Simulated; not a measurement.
Entries from a set of simulations; values are calculated unless marked as measured.

```json
{"subject": "SrSiAg in the AlB2 type: Migdal–Eliashberg transition temperature", "lattice_ang": [[4.4378, 0.0, 0.0], [-2.2189, 3.8433, -0.0], [0.0, 0.0, 4.4447]], "atoms": [["Sr", 1.0, 0.0, 0.0], ["Si", 0.3333, 0.6667, 0.5], ["Ag", 0.6667, 0.3333, 0.5]], "method": "DFT PBE, scalar-relativistic, plane waves, PAW; PAW set soft_1", "program": "unnamed code", "settings_of_one_run": "cutoff 420 eV, 9×9×6 k-mesh, Methfessel-Paxton occupations, smearing width 0.2 eV, 12×12×12 scattering mesh, 3×3×2 q-mesh, PAW set soft 1", "cost": "9 runs, 38 min in all on 4 threads of Arm Neoverse V1, shared host (the runs of this entry)", "notes": "The structure was built from a prototype and need not be the compound’s stable phase. The program’s warnings: eigensolver not converged. The resistivity is not converged: the component that moves most changes by 26 % between the two finest meshes at 300 K. The structure is a hand-built model. By the run’s own test λ is not converged in the fine mesh: it moves by 7 % between the two finest, and by up to 31 % in the other runs. The run’s transport test calls it not converged in the mesh; ρ(300 K) moves by 26 % in the component that moves most. The compound is a prototype filled by a generator; whether it can be made, and whether it orders so, was not tested. μ* is a typed number, phonons are harmonic, and spin fluctuations are left out; at μ* = 0.13 McMillan’s formula turns 1 % in λ into about 3.5 % in Tc.", "results": {"meshes": "q 3×3×2, k 9×9×6, scattering 12×12×12", "coupling_constant_lambda": "0.620", "log_mean_phonon_energy_omega_log": "11.0 meV", "allen_dynes_tc_at_mu_star_0p1": "3.33 K", "allen_dynes_tc_at_mu_star_0p13": "2.38 K", "anisotropic_eliashberg_tc_at_mu_star_0p1": "4.56 K", "anisotropic_eliashberg_tc_at_mu_star_0p13": "3.53 K"}}
```

[Logs are printed without paths, hosts, clocks, repeated set-up lines and the standing remarks that a program may print on its own settings, such as how far it seeks lower states.]

[Hosts, paths, dates, database ids (printed as entryN), source tags and the programs' standing remarks are cut or masked in the printed files.]
